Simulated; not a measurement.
# Calculated records

```xyz
8
Lattice="2.846 2.846 0.000 -2.846 2.846 0.000 0.000 0.000 11.457" Properties=species:S:1:pos:R:3 pbc="T T T" subject="(NaCl)2(CaS)2 [001] superlattice, started as rocksalt type: the cell at rest" method="DFT PBE, scalar-relativistic, plane waves, PAW" program="unnamed code" settings_of_one_run="cutoff 420 eV, 8×8×2 k-mesh, fixed occupations" cost="3 runs, 21 s in all on 8 threads of Arm Neoverse V2, shared host (the runs of this entry)" notes="The structure was built from a prototype and need not be the compound’s stable phase. The starting cell was built on a prototype and not taken from a measurement, so the phase need not exist." space_group_after_relaxation_within_0p01_a="P4/nmm" lattice_constant_a="4.025 Å" lattice_constant_b="4.025 Å" lattice_constant_c="11.457 Å" volume_per_atom="23.2 Å³" gap_on_the_k_mesh="2.81 eV"
Ca    0.000    0.000    5.764
Ca    0.000    2.846    8.558
Cl    0.000    2.846    0.020
Cl    2.846    2.846    2.844
Na    0.000    0.000   -0.035
Na    0.000    2.846    2.899
S     0.000    2.846    5.726
S     2.846    2.846    8.595
```

[Logs are printed without paths, hosts, clocks, repeated set-up lines and the standing remarks that a program may print on its own settings, such as how far it seeks lower states.]

[Hosts, paths, dates, database ids (printed as entryN), source tags and the programs' standing remarks are cut or masked in the printed files.]
